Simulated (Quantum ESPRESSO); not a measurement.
# HfO2 (Fm-3m): a volume series of phonon spectra, part 2 of 8

Which modes of HfO2 drive its thermal expansion?

Quantum ESPRESSO 7.5; DFT PBE+D3(BJ), scalar-relativistic, plane waves, GBRV ultrasoft pseudopotentials.

So far. Step 2 (Probe on a coarse mesh): The start is under -8.1 GPa at this level and looks like an insulator or semiconductor on this mesh.

## 3. Relaxation

The vibrations must be taken about the equilibrium of this functional, not about the starting cell, so the structure is relaxed.

Input file relax.in:

```
&control
   calculation = 'vc-relax'
   prefix = 'x'
   outdir = './tmp'
   pseudo_dir = './pseudo'
   tprnfor = .true.
   tstress = .true.
   forc_conv_thr = 2.0d-05
   etot_conv_thr = 1.0d-07
   nstep = 40
/
&system
   ibrav = 0
   nat = 3
   ntyp = 2
   ecutwfc = 45.0
   ecutrho = 270.0
   occupations = 'fixed'
   nbnd = 14
   vdw_corr = 'grimme-d3'
   dftd3_version = 4
   dftd3_threebody = .false.
/
&electrons
   conv_thr = 1.0d-11
   mixing_beta = 0.7
   electron_maxstep = 100
/
&ions
/
&cell
   press_conv_thr = 0.1
/
ATOMIC_SPECIES
 Hf    178.4900  Hf.upf
 O      15.9990  O.upf
CELL_PARAMETERS angstrom
     0.000000000    2.557500000    2.557500000
     2.557500000    0.000000000    2.557500000
     2.557500000    2.557500000    0.000000000
ATOMIC_POSITIONS crystal
 Hf     0.000000000   0.000000000   0.000000000
 O      0.250000000   0.250000000   0.250000000
 O      0.750000000   0.750000000   0.750000000
K_POINTS automatic
 8 8 8 0 0 0
```

The run is started by

```console
$ OMP_NUM_THREADS=1 mpirun -n 8 pw.x -nk 8 -in relax.in > relax.out
```

Output:

```text
[banner, memory and clock lines left out]
Program PWSCF v.7.5

     Message from routine setup:
     using ibrav=0 with symmetry is DISCOURAGED, use correct ibrav instead

     G-vector sticks info

     bravais-lattice index     =            0
     lattice parameter (alat)  =       6.8349  a.u.
     unit-cell volume          =     225.7738 (a.u.)^3
     number of atoms/cell      =            3
     number of atomic types    =            2
     number of electrons       =        24.00
     number of Kohn-Sham states=           14
     kinetic-energy cutoff     =      45.0000  Ry
     charge density cutoff     =     270.0000  Ry
     scf convergence threshold =      1.0E-11
     mixing beta               =       0.7000
     number of iterations used =            8  plain     mixing
     energy convergence thresh.=      1.0E-07
     force convergence thresh. =      2.0E-05
     press convergence thresh. =      1.0E-01
     Exchange-correlation= SLA  PW   PBE  PBE
                           (   1   4   3   4   0   0   0)
     nstep                     =           40

     celldm(1)=   6.834858  celldm(2)=   0.000000  celldm(3)=   0.000000
     celldm(4)=   0.000000  celldm(5)=   0.000000  celldm(6)=   0.000000

     crystal axes: (cart. coord. in units of alat)
               a(1) = (   0.000000   0.707107   0.707107 )
               a(2) = (   0.707107   0.000000   0.707107 )
               a(3) = (   0.707107   0.707107   0.000000 )

     reciprocal axes: (cart. coord. in units 2 pi/alat)
               b(1) = ( -0.707107  0.707107  0.707107 )
               b(2) = (  0.707107 -0.707107  0.707107 )
               b(3) = (  0.707107  0.707107 -0.707107 )

     PseudoPot. # 1 for Hf read from file:
     ./pseudo/Hf.upf
     Pseudo is Ultrasoft + core correction, Zval = 12.0
     Using radial grid of  921 points,  8 beta functions with:
                l(1) =   0
                l(2) =   0
                l(3) =   0
                l(4) =   1
                l(5) =   1
                l(6) =   2
                l(7) =   2
                l(8) =   3
     Q(r) pseudized with  6 coefficients,  rinner =    1.200   1.200   1.200
                                                       1.200   1.200   1.200
                                                       1.200

     PseudoPot. # 2 for O  read from file:
     ./pseudo/O.upf
     Pseudo is Ultrasoft + core correction, Zval =  6.0
     Using radial grid of  737 points,  5 beta functions with:
                l(1) =   0
                l(2) =   0
                l(3) =   1
                l(4) =   1
                l(5) =   2
     Q(r) pseudized with  8 coefficients,  rinner =    0.900   0.900   0.900
                                                       0.900   0.900

     atomic species   valence    mass     pseudopotential
     Hf               12.00   178.49000     Hf( 1.00)
     O                 6.00    15.99900     O ( 1.00)

     48 Sym. Ops., with inversion, found

   Cartesian axes

     site n.     atom                  positions (alat units)
         1        Hf     tau(   1) = (   0.0000000   0.0000000   0.0000000  )
         2        O      tau(   2) = (   0.3535534   0.3535534   0.3535534  )
         3        O      tau(   3) = (   1.0606602   1.0606602   1.0606602  )

     DFT-D3 Dispersion Correction (no 3-body):
       Reference C6 values for interpolation:

         atom   Coordination number   C6
         O          0.000            31.01
         O          0.993            25.63
         O          1.989            20.74
         Hf         0.000          2882.48
         Hf         1.925          1560.77
         Hf         3.884           841.95

       Values used:

         atom   Coordination number  R0_AB[au]  C6      C8
         Hf        14.375            4.011    841.95 170130.07
         O          3.921            2.345     20.74    418.58
         O          3.921            2.345     20.74    418.58

         Molecular C6 ( Ry / a.u.^6 ) =      1409.66

     number of k points=    29
                       cart. coord. in units 2pi/alat
        k(    1) = (   0.0000000   0.0000000   0.0000000), wk =   0.0039062
        k(    2) = (   0.0883883   0.0883883  -0.0883883), wk =   0.0312500
        k(    3) = (   0.1767767   0.1767767  -0.1767767), wk =   0.0312500
        k(    4) = (   0.2651650   0.2651650  -0.2651650), wk =   0.0312500
        k(    5) = (  -0.3535534  -0.3535534   0.3535534), wk =   0.0156250
        k(    6) = (   0.1767767   0.0000000   0.0000000), wk =   0.0234375
        k(    7) = (   0.2651650   0.0883883  -0.0883883), wk =   0.0937500
        k(    8) = (   0.3535534   0.1767767  -0.1767767), wk =   0.0937500
        k(    9) = (  -0.2651650  -0.4419417   0.4419417), wk =   0.0937500
        k(   10) = (  -0.1767767  -0.3535534   0.3535534), wk =   0.0937500
        k(   11) = (  -0.0883883  -0.2651650   0.2651650), wk =   0.0937500
        k(   12) = (   0.0000000  -0.1767767   0.1767767), wk =   0.0468750
        k(   13) = (   0.3535534   0.0000000   0.0000000), wk =   0.0234375
        k(   14) = (   0.4419417   0.0883883  -0.0883883), wk =   0.0937500
        k(   15) = (  -0.1767767  -0.5303301   0.5303301), wk =   0.0937500
        k(   16) = (  -0.0883883  -0.4419417   0.4419417), wk =   0.0937500
[...]
Dense  grid:    16865 G-vectors     FFT dimensions: (  36,  36,  36)

     Smooth grid:     9257 G-vectors     FFT dimensions: (  30,  30,  30)

     Initial potential from superposition of free atoms

     starting charge      22.0000, renormalised to      24.0000

     negative rho (up, down):  1.185E-01 0.000E+00
     Starting wfcs are   21 randomized atomic wfcs

     per-process dynamical memory:    38.5 Mb

     Self-consistent Calculation

     iteration #  1     ecut=    45.00 Ry     beta= 0.70
     Davidson diagonalization with overlap
     ethr =  1.00E-02,  avg # of iterations =  2.0

     negative rho (up, down):  1.119E-01 0.000E+00

     total energy              =    -223.74731484 Ry
     estimated scf accuracy    <       1.10118747 Ry

     iteration #  2     ecut=    45.00 Ry     beta= 0.70
     Davidson diagonalization with overlap
     ethr =  4.59E-03,  avg # of iterations =  3.3

     negative rho (up, down):  1.141E-01 0.000E+00

     total energy              =    -223.91771880 Ry
     estimated scf accuracy    <       0.61356287 Ry

     iteration #  3     ecut=    45.00 Ry     beta= 0.70
     Davidson diagonalization with overlap
     ethr =  2.56E-03,  avg # of iterations =  2.3

     negative rho (up, down):  1.160E-01 0.000E+00

     total energy              =    -224.07803646 Ry
[...]
atom   Coordination number  R0_AB[au]  C6      C8
         Hf        14.997            4.011    841.95 170130.07
         O          3.957            2.345     20.74    418.58
         O          3.957            2.345     20.74    418.58

         Molecular C6 ( Ry / a.u.^6 ) =      1409.66

     number of k points=    29
                       cart. coord. in units 2pi/alat
[...]
k(   22) = (   0.3575818   0.1787909  -0.0000000), wk =   0.0937500
        k(   23) = (  -0.2681863  -0.4469772   0.6257681), wk =   0.1875000
        k(   24) = (  -0.1787909  -0.3575818   0.5363727), wk =   0.0937500
        k(   25) = (  -0.1787909  -0.5363727   0.7151636), wk =   0.0937500
        k(   26) = (  -0.0893954  -0.4469772   0.6257681), wk =   0.1875000
        k(   27) = (   0.0000000  -0.3575818   0.5363727), wk =   0.0937500
        k(   28) = (  -0.7151636   0.1787909  -0.0000000), wk =   0.0468750
        k(   29) = (  -0.7151636   0.3575818  -0.0000000), wk =   0.0234375

     Dense  grid:    16361 G-vectors     FFT dimensions: (  36,  36,  36)

     Smooth grid:     8873 G-vectors     FFT dimensions: (  30,  30,  30)

     Initial potential from superposition of free atoms

     starting charge      22.0000, renormalised to      24.0000

[...]
Starting wfcs are   21 randomized atomic wfcs

     per-process dynamical memory:    50.6 Mb

     Self-consistent Calculation

[...]
total energy              =    -224.08315722 Ry
[...]
iteration # 16     ecut=    45.00 Ry     beta= 0.70
     Davidson diagonalization with overlap
     ethr =  1.14E-12,  avg # of iterations =  1.8

[...]
total energy              =    -224.08315722 Ry
     estimated scf accuracy    <          6.6E-10 Ry

     iteration # 17     ecut=    45.00 Ry     beta= 0.70
     Davidson diagonalization with overlap
     ethr =  1.14E-12,  avg # of iterations =  3.9

[...]
total energy              =    -224.08315722 Ry
     estimated scf accuracy    <          3.4E-11 Ry

     iteration # 18     ecut=    45.00 Ry     beta= 0.70
     Davidson diagonalization with overlap
     ethr =  1.43E-13,  avg # of iterations =  2.5

     negative rho (up, down):  1.173E-01 0.000E+00

     total energy              =    -224.08315722 Ry
     estimated scf accuracy    <          5.7E-11 Ry

     iteration # 19     ecut=    45.00 Ry     beta= 0.70
     Davidson diagonalization with overlap
     ethr =  1.43E-13,  avg # of iterations =  1.0

     negative rho (up, down):  1.173E-01 0.000E+00

     total energy              =    -224.08315722 Ry
     estimated scf accuracy    <          3.3E-11 Ry

     iteration # 20     ecut=    45.00 Ry     beta= 0.70
     Davidson diagonalization with overlap
     ethr =  1.37E-13,  avg # of iterations =  2.8

     negative rho (up, down):  1.173E-01 0.000E+00

     total energy              =    -224.08315722 Ry
     estimated scf accuracy    <          3.6E-12 Ry

     iteration # 21     ecut=    45.00 Ry     beta= 0.70
     Davidson diagonalization with overlap
     ethr =  1.00E-13,  avg # of iterations =  1.0

     negative rho (up, down):  1.173E-01 0.000E+00

     total energy              =    -224.08315722 Ry
     estimated scf accuracy    <          3.3E-13 Ry

     iteration # 22     ecut=    45.00 Ry     beta= 0.70
     Davidson diagonalization with overlap
     ethr =  1.00E-13,  avg # of iterations =  1.0

     negative rho (up, down):  1.173E-01 0.000E+00

     total energy              =    -224.08315722 Ry
     estimated scf accuracy    <          6.7E-13 Ry

     iteration # 23     ecut=    45.00 Ry     beta= 0.70
     Davidson diagonalization with overlap
     ethr =  1.00E-13,  avg # of iterations =  1.0

     negative rho (up, down):  1.173E-01 0.000E+00

     End of self-consistent calculation

          k = 0.0000 0.0000 0.0000 (  1139 PWs)   bands (ev):

[...]
k = 0.1788 0.1788-0.1788 (  1101 PWs)   bands (ev):

[...]
k = 0.2682 0.2682-0.2682 (  1113 PWs)   bands (ev):

[...]
k = 0.1788 0.0000-0.0000 (  1126 PWs)   bands (ev):

[...]
k = 0.2682 0.0894-0.0894 (  1110 PWs)   bands (ev):

[...]
k = 0.3576 0.1788-0.1788 (  1105 PWs)   bands (ev):

[...]
k = 0.3576 0.0000-0.0000 (  1094 PWs)   bands (ev):

[...]
k = 0.4470 0.0894-0.0894 (  1108 PWs)   bands (ev):

[...]
k =-0.0894-0.4470 0.4470 (  1119 PWs)   bands (ev):

[...]
k =-0.0000-0.3576 0.3576 (  1117 PWs)   bands (ev):

[...]
k = 0.5364-0.0000 0.0000 (  1102 PWs)   bands (ev):

[...]
k =-0.0894-0.6258 0.6258 (  1115 PWs)   bands (ev):

[...]
k = 0.0000-0.5364 0.5364 (  1121 PWs)   bands (ev):

[...]
k =-0.7152-0.0000 0.0000 (  1106 PWs)   bands (ev):

[...]
k = 0.3576 0.1788-0.0000 (  1110 PWs)   bands (ev):

   -48.4423 -17.2442 -17.0597 -17.0082  -5.0053  -3.8594   7.7289   8.1831
[...]
k =-0.2682-0.4470 0.6258 (  1114 PWs)   bands (ev):

   -48.4381 -17.3210 -17.1180 -17.0292  -4.6209  -4.0088   7.7261   8.2611
[...]
k =-0.1788-0.3576 0.5364 (  1118 PWs)   bands (ev):

   -48.4364 -17.3511 -17.1414 -17.0397  -4.5433  -3.9715   7.7230   8.0847
[...]
k =-0.1788-0.5364 0.7152 (  1105 PWs)   bands (ev):

   -48.4364 -17.3503 -17.1174 -17.0633  -4.3194  -4.1961   7.0376   8.2930
     8.8917  10.9152  11.4536  11.5746  17.0554  17.8008

          k =-0.0894-0.4470 0.6258 (  1112 PWs)   bands (ev):

   -48.4347 -17.3283 -17.1975 -17.0712  -4.2867  -4.0973   7.0400   8.0367
     9.4186  10.3673  11.2936  12.0757  17.2215  17.9033

          k = 0.0000-0.3576 0.5364 (  1112 PWs)   bands (ev):

   -48.4354 -17.2848 -17.2323 -17.0546  -4.3238  -4.1134   7.4922   7.8132
     9.5830   9.8855  11.3959  11.8366  17.2139  17.8894

          k =-0.7152 0.1788-0.0000 (  1122 PWs)   bands (ev):

   -48.4340 -17.3898 -17.1412 -17.0889  -4.3252  -4.0060   6.4220   8.5324
     9.3602  10.7293  11.1139  12.4850  16.8722  18.1087

          k =-0.7152 0.3576-0.0000 (  1124 PWs)   bands (ev):

   -48.4340 -17.2674 -17.2674 -17.0901  -4.1625  -4.1625   7.2586   7.4945
    10.0129  10.0129  11.1904  12.3748  17.4769  17.8306

     highest occupied, lowest unoccupied level (ev):    12.5855   16.4458

!    total energy              =    -224.08315722 Ry
     estimated scf accuracy    <          8.9E-14 Ry

     The total energy is the sum of the following terms:
     one-electron contribution =     -24.97229815 Ry
     hartree contribution      =      27.53565185 Ry
     xc contribution           =     -90.59443089 Ry
     ewald contribution        =    -135.99884432 Ry
     DFT-D3 Dispersion         =      -0.05323571 Ry

     convergence has been achieved in  23 iterations

     negative rho (up, down):  1.173E-01 0.000E+00

     Forces acting on atoms (cartesian axes, Ry/au):

     atom    1 type  1   force =     0.00000000    0.00000000    0.00000000
     atom    2 type  2   force =     0.00000000   -0.00000000   -0.00000000
     atom    3 type  2   force =    -0.00000000    0.00000000    0.00000000

     Total force =     0.000000     Total SCF correction =     0.000000

     Computing stress (Cartesian axis) and pressure

     negative rho (up, down):  1.173E-01 0.000E+00
          total   stress  (Ry/bohr**3)                   (kbar)     P=        0.50
   0.00000341  -0.00000000   0.00000000            0.50       -0.00        0.00
  -0.00000000   0.00000341  -0.00000000           -0.00        0.50       -0.00
   0.00000000  -0.00000000   0.00000341            0.00       -0.00        0.50

     XML data file, charge density, pseudopotentials, collected wavefunctions
```

Run time: 18 s. Hardware: 8 MPI ranks of Arm Neoverse V1, shared host; 2.4 min of CPU time.

The steps of the relaxation:

| step | energy less that of the first step (eV) | largest force (eV/Å) | volume (Å³) |
| --- | --- | --- | --- |
| 1 | 0.0000 | 0.0000 | 33.46 |
| 2 | -0.0277 | 0.0000 | 32.08 |
| 3 | -0.0294 | 0.0000 | 32.35 |
| 4 | -0.0294 | 0.0000 | 32.34 |
| 5 | -0.0294 | 0.0000 | 32.34 |
| 6 | -0.0268 | 0.0000 | 32.34 |

| conventional cell, symmetrised | before | after | change |
| --- | --- | --- | --- |
| a (Å) | 5.115 | 5.057 | -1.1 % |
| b (Å) | 5.115 | 5.057 | -1.1 % |
| c (Å) | 5.115 | 5.057 | -1.1 % |
| volume (Å³/atom) | 11.15 | 10.78 | -3.3 % |

The relaxed structure:

```
Hf O
1.0
     0.00000    2.52869    2.52869
     2.52869    0.00000    2.52869
     2.52869    2.52869    0.00000
Hf O
1 2
Direct
  0.00000 0.00000 0.00000
  0.25000 0.25000 0.25000
  0.75000 0.75000 0.75000
```

This step gave:

```
volume per atom   : 10.78 Å³
pressure          : 0.05000 GPa
gap on the k-mesh : 3.860 eV
```

After the last step pw.x solved the final cell once more on a basis chosen for it, which moves the energy without moving the atoms.

[end of part 2 of 8]

[Logs are printed without paths, hosts, clocks, repeated set-up lines and the standing remarks that a program may print on its own settings, such as how far it seeks lower states.]

[Hosts, paths, dates, database ids (printed as entryN), source tags and the programs' standing remarks are cut or masked in the printed files.]

[A step with changed settings may run another functional than the one named; its input shows which.]

[Of the runs on displaced cells, only some may be shown.]
